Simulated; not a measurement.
# The false plateau in GW convergence: LiNbO3 (R3c)

Can the band sum of G0W0 be converged at a fixed screening cutoff? A test on LiNbO3 (R3c).

Method: G0W0 on PBE, plane waves, PAW; PAW set soft_1.

**1. The structure**

The structure is trigonal, space group R3c (No. 161). Conventional cell: a = 5.152 Å, b = 5.152 Å, c = 13.869 Å, α = 90.00°, β = 90.00°, γ = 120.00°. Nearest to Li lie 6 O at 2.07 to 2.24 Å. Nearest to Nb lie 6 O at 1.88 to 2.13 Å. Nearest to O lie 2 Nb at 1.88 to 2.13 Å and 2 Li at 2.07 to 2.24 Å. Farther neighbours and most contacts between anions are not listed.

As a file:

```cif
data_structure
_symmetry_space_group_name_H-M 'P 1'
_symmetry_Int_Tables_number 1
_cell_length_a 5.4971
_cell_length_b 5.4971
_cell_length_c 5.4971
_cell_angle_alpha 55.883
_cell_angle_beta 55.883
_cell_angle_gamma 55.883
_cell_volume 106.25
loop_
_atom_site_label
_atom_site_type_symbol
_atom_site_fract_x
_atom_site_fract_y
_atom_site_fract_z
_atom_site_occupancy
Li1 Li 0.28150 0.28150 0.28150 1
Li2 Li 0.78150 0.78150 0.78150 1
Nb3 Nb 0.00006 0.00006 0.00006 1
Nb4 Nb 0.50006 0.50006 0.50006 1
O5 O 0.11231 0.35836 0.71959 1
O6 O 0.71959 0.11231 0.35836 1
O7 O 0.35836 0.71959 0.11231 1
O8 O 0.21959 0.85836 0.61231 1
O9 O 0.85836 0.61231 0.21959 1
O10 O 0.61231 0.21959 0.85836 1
```

The cell and positions come from the Crystallography Open Database and are kept as given unless a step says otherwise.

**2. 85 empty bands, screening to 50 eV**

G0W0 replaces the xc potential by the self-energy, built once from these orbitals. Only a window of levels is corrected, while the sums run over the empty bands that the input names. This step takes PAW set soft_1 files.

input.yaml

```yaml
crystal:
  lattice:
    - [2.5758, 1.4871388234, 4.623]
    - [-2.5758, 1.4871388234, 4.623]
    - [0.0, -2.9742776468, 4.623]
  atoms:
    - { symbol: Li, position: [0.2815, 0.2815, 0.2815] }
    - { symbol: Li, position: [0.7815, 0.7815, 0.7815] }
    - { symbol: Nb, position: [5.5e-05, 5.5e-05, 5.5e-05] }
    - { symbol: Nb, position: [0.500055, 0.500055, 0.500055] }
    - { symbol: O, position: [0.11231, 0.35836, 0.71959] }
    - { symbol: O, position: [0.71959, 0.11231, 0.35836] }
    - { symbol: O, position: [0.35836, 0.71959, 0.11231] }
    - { symbol: O, position: [0.21959, 0.85836, 0.61231] }
    - { symbol: O, position: [0.85836, 0.61231, 0.21959] }
    - { symbol: O, position: [0.61231, 0.21959, 0.85836] }
kpoints:
  mp_grid: { grid: [4, 4, 4] }
hamiltonian:
  xc: pbe
  pseudopotentials: { kind: paw, paw: { folder: soft_1 } }
scf:
  occupations: { method: fixed }
gw:
  n_empty_bands: 85
  ecut_chi: 50
  qp_bands: [v3, c3]
  qp_kpoints: band_edges
  screening: { model: contour_deformation }
```

Launch:

```console
$ dft run input.yaml --threads 3 --pin off --max-ram 92160MiB --backend cuda --events-out ev --progress --plain --runs-dir out --devices 1 --max-vram 13GiB
```

Numbers of over 12 decimals in the logs are rounded to 6 here.

What it wrote:

```text
GPUs: using 1 of 1 available (devices: 1).
Engine: dft, x86_64-unknown-linux-gnu
Pseudopotentials: kind: paw
Pseudopotential: Li, paw, valence charge 3, recommended cutoff 420 eV (normal), soft_1/Li.paw
Pseudopotential: Nb, paw, valence charge 13, recommended cutoff 420 eV (normal), soft_1/Nb.paw
Pseudopotential: O, paw, valence charge 6, recommended cutoff 420 eV (normal), soft_1/O.paw
Functional definition: PBE
  parameter kappa = 0.804
  parameter beta = 0.066725
  exchange = pbe_x(kappa = kappa, mu = beta*pi^2/3)
  correlation = pbe_c(beta = beta)
device memory: the entry about to start is reckoned to put 2.4 GiB on a device that reports 49.1 GiB free (of which the cap on the GPU budget leaves the run 13.0 GiB)
GPU FFT provider: cuFFT
GPU libraries: cuBLAS 13.8.2, cuFFT 12.4.0, cuSOLVER 12.3.4
Crystal: 10 atoms, lattice volume = 106.252 Å³
Basis set: ecut = 420 eV, 2091 PW (Γ)
Bands: 44, of which v1, the nominal top of the filled ones, is band 34 counted from 1 (33 counted from 0)
Symmetry: 6 space group operations
Space group: R3c (ITA 161), of the structure as read, at distance tolerance 4.7e-5 Å
k-points: 13 of 64 (time reversal used)
Non-local potential: Li, projectors of the file, l = 0: 3, l = 1: 2, l = 2: 1
Non-local potential: Nb, projectors of the file, l = 0: 3, l = 1: 2, l = 2: 2, l = 3: 1
Non-local potential: O, projectors of the file, l = 0: 2, l = 1: 2, l = 2: 1
PAW form: soft (Blöchl's): semilocal exchange-correlation on the pseudo side does not see the compensation charge
PAW one-centre angular grid: Li, 110 points (default); XC on 96 Gauss nodes
PAW one-centre angular grid: Nb, 590 points (default); XC on 64 Gauss nodes
PAW one-centre angular grid: O, 110 points (default); XC on 64 Gauss nodes
Initial density: superposition of atomic densities (chi_scale 0.1, normalization cell, long waves kept (reshape's long-wave potential 0.00 eV rms))
Initial wavefunctions: pseudopotential atomic-orbital guess
GPU buffer pool allocated for 64000 grid points (all kernels)
GPU transforms: local potential and band sums: pruned to the plane-wave sphere, on 40×40×40
Functional: x = pbe(κ = 0.804, μ = 0.219515), c = pbe(β = 0.066725)
SCF iter   1: F=—  HF=-12931.266377 eV  |F-HF|=—  |Δ(HF+E_count)|=         —  Δρ=9.52e-2  dr2=9.94e0  ethr=3.10e-3  ⟨swp⟩=4.0  Hψ=2010  notcnv=0  defer=61
preconditioner: auto → Resta (q_TF=auto, 2.533 Å⁻¹)  ε∞=4.9  [insulator: Δε(μ)=4.999 eV  Ē_g=12.681 eV  n_scr=26 (ndim 8)  ℏωp=25.0 eV  f_vac=0.000  ε∞_Penn≈4.9]
SCF iter   2: F=—  HF=-12929.577406 eV  |F-HF|=—  |Δ(HF+E_count)|=    1.69e0  Δρ=4.65e-2  dr2=9.81e-1  ethr=3.10e-3  ⟨swp⟩=2.0  Hψ=1069  notcnv=0  defer=60
SCF iter   3: F=—  HF=-12929.501929 eV  |F-HF|=—  |Δ(HF+E_count)|=   7.55e-2  Δρ=2.20e-2  dr2=3.21e-1  ethr=1.44e-3  ⟨swp⟩=2.0  Hψ=791  notcnv=0  defer=96
SCF iter   4: F=—  HF=-12929.519468 eV  |F-HF|=—  |Δ(HF+E_count)|=   1.75e-2  Δρ=9.52e-3  dr2=5.87e-2  ethr=4.73e-4  ⟨swp⟩=2.0  Hψ=549  notcnv=0  defer=104
SCF iter   5: F=—  HF=-12929.528048 eV  |F-HF|=—  |Δ(HF+E_count)|=   8.58e-3  Δρ=2.18e-3  dr2=3.77e-3  ethr=8.63e-5  ⟨swp⟩=3.0  Hψ=991  notcnv=0  defer=104
SCF iter   6: F=—  HF=-12929.529167 eV  |F-HF|=—  |Δ(HF+E_count)|=   1.12e-3  Δρ=3.15e-4  dr2=1.25e-4  ethr=5.54e-6  ⟨swp⟩=2.0  Hψ=766  notcnv=0  defer=104
SCF iter   7: F=—  HF=-12929.529230 eV  |F-HF|=—  |Δ(HF+E_count)|=   6.33e-5  Δρ=4.91e-5  dr2=3.19e-6  ethr=1.84e-7  ⟨swp⟩=2.0  Hψ=793  notcnv=0  defer=50
SCF iter   8: F=—  HF=-12929.529234 eV  |F-HF|=—  |Δ(HF+E_count)|=   3.45e-6  Δρ=9.11e-6  dr2=1.05e-7  ethr=4.70e-9  ⟨swp⟩=2.2  Hψ=885  notcnv=0  defer=49
SCF iter   9: F=-12929.529234 eV  HF=-12929.529234 eV  |F-HF|=2.78e-9  |Δ(HF+E_count)|=   1.64e-7  Δρ=1.91e-6  dr2=4.01e-9  ethr=1.47e-10  ⟨swp⟩=9.2  Hψ=1875  notcnv=0
SCF 1 converged in 9 iterations: F = -12929.529234 eV  dr2 = 4.01e-9
[...]
device memory: the entry about to start is reckoned to put 3.1 GiB on a device that reports 42.8 GiB free (of which the cap on the GPU budget leaves the run 13.0 GiB)
NSCF: frozen V_eff on 13 k-points
[...]
device memory: the entry about to start is reckoned to put 4.0 GiB on a device that reports 39.7 GiB free (of which the cap on the GPU budget leaves the run 13.0 GiB)
NSCF: frozen V_eff on 13 k-points
G₀W₀ screening: q 1/13
[... further progress lines ...]
device memory: the entry about to start is reckoned to put 0.7 GiB on a device that reports 39.2 GiB free (of which the cap on the GPU budget leaves the run 13.0 GiB)
NSCF: frozen V_eff on 1 k-points
device memory: the entry about to start is reckoned to put 0.7 GiB on a device that reports 39.2 GiB free (of which the cap on the GPU budget leaves the run 13.0 GiB)
NSCF: frozen V_eff on 1 k-points
device memory: the entry about to start is reckoned to put 0.7 GiB on a device that reports 39.2 GiB free (of which the cap on the GPU budget leaves the run 13.0 GiB)
NSCF: frozen V_eff on 1 k-points
SCF converged after 9 iterations
Free energy (F): -12929.529234 eV
Harris-Foulkes:  -12929.529234 eV  (|F-HF|=2.78e-9)
Internal energy: -12929.529234 eV  (E = F + TS)
E sigma→0 (E₀):  -12929.529234 eV
Fermi energy:    7.227932 eV
--- Per-component energies (eV) ---
  E_band       = -524.419154
  E_kinetic    = 1794.698019
  E_local      = -4202.320460  (includes V_loc(G=0)·N_el)
  E_nonlocal   = 453.140253
  E_hartree    = 1466.289269
  E_xc         = -782.158574
  E_vxc        = -976.368759  (∫ρ·V_xc dr)
  E_paw        = -7185.268672  (= ΣΔE_a)
  E_vpaw       = -526.151540  (= ΣTr[D̂ρ^β])
  E_aug_tail   = 0.005261  (compensation charges beyond the density's cutoff)
  E_ewald      = -4473.914330
  E_smearing   = -0.000000  (= −TS)
  E_closure    = -0.000000  (closes the sum)
  Σ components = -12929.529234   (vs F -12929.529234, Δ=0.00e0)
--- Band table (eV; the first three rows and the last of 13) ---
  k-point 0: bands = [... 30 lower, 6.5393, 6.7578, 7.2279, 7.2279, 10.8490, 10.8490, 11.3180, 12.4303, ... 6 higher]
  k-point 1: bands = [... 30 lower, 6.7637, 6.8301, 7.0270, 7.1532, 10.8983, 11.0123, 11.4519, 12.1605, ... 6 higher]
  k-point 2: bands = [... 30 lower, 6.9386, 6.9386, 7.0139, 7.0139, 11.1552, 11.1552, 11.9774, 11.9774, ... 6 higher]
  k-point 12: bands = [... 30 lower, 6.9163, 6.9163, 6.9163, 6.9163, 11.9014, 11.9014, 12.0999, 12.0999, ... 6 higher]
--- G₀W₀: contour deformation, 6 samples at zero and on the imaginary axis and 1 off it, 64 q-points, 85 empty bands' worth ---
  eigenvalues of the whole cell's RPA ε∞ on this k-mesh (on a slab, of 1 + 4πα/V) = 5.0282, 5.2408, 5.2408; static W/v taken at q = 0 is 0.193322
  bands read: the sum over 119 bands ends inside a degenerate multiplet in 5 slots, whose members it reads at an even weight; the widest, k=12: bands 117 to 120 (counted from 1) at 3/4 each
  gw.qp_kpoints: band_edges: 13 of 13 stored k-points solved, in 1 pass; an edge of the gap read off the rows below is read off those points alone
    ik  band        ε_KS         Σx   Σc(E_QP)       V_xc       Z   E_QP_lin       E_QP  E_QP is
     0    32      6.7578   -25.9670     5.1453   -20.5814  0.7419     6.5164     6.5175  root
     0    33      7.2279   -25.7868     4.9482   -20.6816  0.7438     7.0706     7.0710  root
     0    34      7.2279   -25.7868     4.9482   -20.6816  0.7438     7.0706     7.0710  root
     0    35     10.8490   -13.7809    -4.3389   -19.6755  0.7835    12.4400    12.4048  root
     0    36     10.8490   -13.7809    -4.3389   -19.6755  0.7835    12.4400    12.4048  root
     0    37     11.3180   -14.0311    -4.3450   -19.9127  0.7761    12.8931    12.8547  root
     1    32      6.8301   -25.6584     4.9579   -20.5040  0.7418     6.6329     6.6336  root
     1    33      7.0270   -25.4550     4.9554   -20.3005  0.7412     6.8272     6.8279  root
     1    34      7.1532   -25.8241     4.9640   -20.6895  0.7431     6.9821     6.9826  root
     1    35     10.8983   -13.8518    -4.3945   -19.8021  0.7828    12.4898    12.4541  root
     1    36     11.0123   -13.7941    -4.3614   -19.7165  0.7820    12.6099    12.5734  root
     1    37     11.4519   -14.1059    -4.4757   -20.1719  0.7753    13.0849    13.0423  root
     2    32      6.9386   -25.7720     4.9867   -20.5967  0.7430     6.7496     6.7502  root
     2    33      7.0139   -25.6985     4.9920   -20.5085  0.7418     6.8153     6.8159  root
[...]
12    33      6.9163   -25.5578     4.9752   -20.3797  0.7408     6.7127     6.7134  root
    12    34      6.9163   -25.5578     4.9752   -20.3797  0.7408     6.7127     6.7134  root
    12    35     11.9014   -13.8561    -4.7719   -20.2080  0.7682    13.5291    13.4814  root
    12    36     11.9014   -13.8561    -4.7719   -20.2080  0.7682    13.5291    13.4814  root
    12    37     12.0999   -14.7308    -4.6908   -21.0986  0.7629    13.8347    13.7769  root
```

Wall time 17 s (1 × NVIDIA H100 80GB HBM3 (shared by 6 runs) with 3 threads of AMD EPYC 7R13 (Zen 3), shared host); peak memory 1.1 GiB; 25 s of CPU time.

Numbers from this step:

```
bands summed                                 : 119
RPA ε∞ on this mesh (eigenvalues)            : 5.028, 5.241, 5.241
plane waves in the screening matrix          : 77
q-points in the mesh                         : 64
G0W0 gap on the mesh                         : 5.326 eV
k of the valence top                         : 0, 0, 0
k of the conduction bottom                   : 0, 0.25, -0.5
starting gap on the mesh                     : 3.619 eV
Z at the valence top                         : 0.7438
Z at the conduction bottom                   : 0.7845
least direct G0W0 gap on the computed points : 5.334 eV
```

The gap on the mesh goes from 3.62 eV to 5.33 eV, a correction of +1.71 eV. Between the two edge states, bare exchange in place of the xc potential would open the gap by 11.05 eV, and correlation takes back 9.34 eV.

**3. 443 empty bands, screening to 50 eV**

input.yaml: that of step 2 with these lines changed.

```diff
@@ -24,3 +24,3 @@
 gw:
-  n_empty_bands: 85
+  n_empty_bands: 443
   ecut_chi: 50
```

What it wrote:

```text
GPUs: using 1 of 1 available (devices: 1).
[...]
GPU FFT provider: cuFFT
GPU libraries: cuBLAS 13.8.2, cuFFT 12.4.0, cuSOLVER 12.3.4
Crystal: 10 atoms, lattice volume = 106.252 Å³
Basis set: ecut = 420 eV, 2091 PW (Γ)
Bands: 44, of which v1, the nominal top of the filled ones, is band 34 counted from 1 (33 counted from 0)
Symmetry: 6 space group operations
[...]
k-points: 13 of 64 (time reversal used)
[...]
1    33      7.0270   -25.4550     4.7339   -20.3005  0.7416     6.6033     6.6064  root
[...]
12    34      6.9163   -25.5578     4.7527   -20.3797  0.7412     6.4876     6.4909  root
    12    35     11.9014   -13.8561    -5.1379   -20.2080  0.7680    13.1417    13.1155  root
    12    36     11.9014   -13.8561    -5.1379   -20.2080  0.7680    13.1417    13.1155  root
    12    37     12.0999   -14.7308    -5.0550   -21.0986  0.7627    13.4454    13.4128  root
[key lines of the parts left out:]
SCF converged after 9 iterations
Free energy (F): -12929.529234 eV
Fermi energy:    7.227932 eV
```

Run time: 43 s. Hardware: 1 × NVIDIA H100 80GB HBM3 (shared by 6 runs) with 3 threads; peak memory 1.5 GiB; 73 s of CPU time.

This step gave:

* bands summed: 477
* RPA ε∞ on this mesh (eigenvalues): 5.042, 5.254, 5.254
* plane waves in the screening matrix: 77
* G0W0 gap on the mesh: 5.183 eV
* k of the valence top: 0, 0, 0
* k of the conduction bottom: 0, 0.25, -0.5
* starting gap on the mesh: 3.619 eV
* least direct G0W0 gap on the computed points: 5.192 eV

Against the run with 4×4×4 mesh, 85 empty bands, screening to 50 eV, PAW set soft_1 files, the gap moves by −0.14 eV.

**4. 241 empty bands, screening to 100 eV**

Another rung: the empty bands reach about as high as the screening cutoff, so the two stay in balance.

input.yaml: that of step 3 with these lines changed.

```diff
@@ -24,4 +24,4 @@
 gw:
-  n_empty_bands: 443
-  ecut_chi: 50
+  n_empty_bands: 241
+  ecut_chi: 100
   qp_bands: [v3, c3]
```

What it wrote:

```text
GPUs: using 1 of 1 available (devices: 1).
[...]
GPU FFT provider: cuFFT
GPU libraries: cuBLAS 13.8.2, cuFFT 12.4.0, cuSOLVER 12.3.4
Crystal: 10 atoms, lattice volume = 106.252 Å³
Basis set: ecut = 420 eV, 2091 PW (Γ)
Bands: 44, of which v1, the nominal top of the filled ones, is band 34 counted from 1 (33 counted from 0)
Symmetry: 6 space group operations
[...]
k-points: 13 of 64 (time reversal used)
[...]
1    33      7.0270   -25.4550     4.7426   -20.3005  0.7330     6.6121     6.6151  root
[...]
12    34      6.9163   -25.5578     4.7620   -20.3797  0.7328     6.4971     6.5002  root
    12    35     11.9014   -13.8561    -5.1749   -20.2080  0.7612    13.1031    13.0785  root
    12    36     11.9014   -13.8561    -5.1749   -20.2080  0.7612    13.1031    13.0785  root
    12    37     12.0999   -14.7308    -5.1026   -21.0986  0.7552    13.3956    13.3652  root
[key lines of the parts left out:]
SCF converged after 9 iterations
Free energy (F): -12929.529234 eV
Fermi energy:    7.227932 eV
```

It took 22 s on 1 × NVIDIA H100 80GB HBM3 (shared by 6 runs) with 3 threads; peak memory 1.3 GiB; 37 s of CPU time.

The G0W0 gap on the mesh is 5.134 eV.

**5. 1253 empty bands, screening to 100 eV**

input.yaml: that of step 4 with these lines changed.

```diff
@@ -24,3 +24,3 @@
 gw:
-  n_empty_bands: 241
+  n_empty_bands: 1253
   ecut_chi: 100
```

What it wrote:

```text
GPUs: using 1 of 1 available (devices: 1).
[...]
GPU FFT provider: cuFFT
GPU libraries: cuBLAS 13.8.2, cuFFT 12.4.0, cuSOLVER 12.3.4
Crystal: 10 atoms, lattice volume = 106.252 Å³
Basis set: ecut = 420 eV, 2091 PW (Γ)
Bands: 44, of which v1, the nominal top of the filled ones, is band 34 counted from 1 (33 counted from 0)
Symmetry: 6 space group operations
[...]
k-points: 13 of 64 (time reversal used)
[...]
1    33      7.0270   -25.4550     4.5879   -20.3005  0.7328     6.4547     6.4604  root
[...]
12    34      6.9163   -25.5578     4.6070   -20.3797  0.7326     6.3393     6.3452  root
    12    35     11.9014   -13.8561    -5.3564   -20.2080  0.7608    12.9140    12.8969  root
    12    36     11.9014   -13.8561    -5.3564   -20.2080  0.7608    12.9140    12.8969  root
    12    37     12.0999   -14.7308    -5.2889   -21.0986  0.7549    13.2000    13.1788  root
[key lines of the parts left out:]
SCF converged after 9 iterations
Free energy (F): -12929.529234 eV
Fermi energy:    7.227932 eV
```

Run time: 2.1 min. Hardware: 1 × NVIDIA H100 80GB HBM3 (shared by 6 runs) with 3 threads; peak memory 2.8 GiB; 4.6 min of CPU time.

The G0W0 gap on the mesh is 5.111 eV.

**6. 85 empty bands, screening to 150 eV**

input.yaml: that of step 5 with these lines changed.

```diff
@@ -24,4 +24,4 @@
 gw:
-  n_empty_bands: 1253
-  ecut_chi: 100
+  n_empty_bands: 85
+  ecut_chi: 150
   qp_bands: [v3, c3]
```

What it wrote:

```text
GPUs: using 1 of 1 available (devices: 1).
[...]
GPU FFT provider: cuFFT
GPU libraries: cuBLAS 13.8.2, cuFFT 12.4.0, cuSOLVER 12.3.4
Crystal: 10 atoms, lattice volume = 106.252 Å³
Basis set: ecut = 420 eV, 2091 PW (Γ)
Bands: 44, of which v1, the nominal top of the filled ones, is band 34 counted from 1 (33 counted from 0)
Symmetry: 6 space group operations
[...]
k-points: 13 of 64 (time reversal used)
[...]
1    33      7.0270   -25.4550     5.0877   -20.3005  0.7295     6.9601     6.9602  root
[...]
12    34      6.9163   -25.5578     5.1074   -20.3797  0.7293     6.8455     6.8456  root
    12    35     11.9014   -13.8561    -4.7075   -20.2080  0.7601    13.5994    13.5458  root
    12    36     11.9014   -13.8561    -4.7075   -20.2080  0.7601    13.5994    13.5458  root
    12    37     12.0999   -14.7308    -4.6357   -21.0986  0.7539    13.8962    13.8321  root
[key lines of the parts left out:]
SCF converged after 9 iterations
Free energy (F): -12929.529234 eV
Fermi energy:    7.227932 eV
```

Elapsed: 19 s, on 1 × NVIDIA H100 80GB HBM3 (shared by 6 runs) with 3 threads; peak memory 1.4 GiB.

The G0W0 gap on the mesh is 5.270 eV.

(Continued in part 2 of 2.)

[Paths, hosts, dates, memory and timing lines, banners, echoed tables and standing remarks are left out of the program output.]

[Logs are printed without paths, hosts, clocks, repeated set-up lines and the standing remarks that a program may print on its own settings, such as how far it seeks lower states.]

[Runs of the session that timed out or met a known fault of the program may be left out.]

[Cells called generated may have been cut or substituted from an entry of the Crystallography Open Database or the Materials Project.]

[Hosts, paths, dates, database ids (printed as entryN), source tags and the programs' standing remarks are cut or masked in the printed files.]
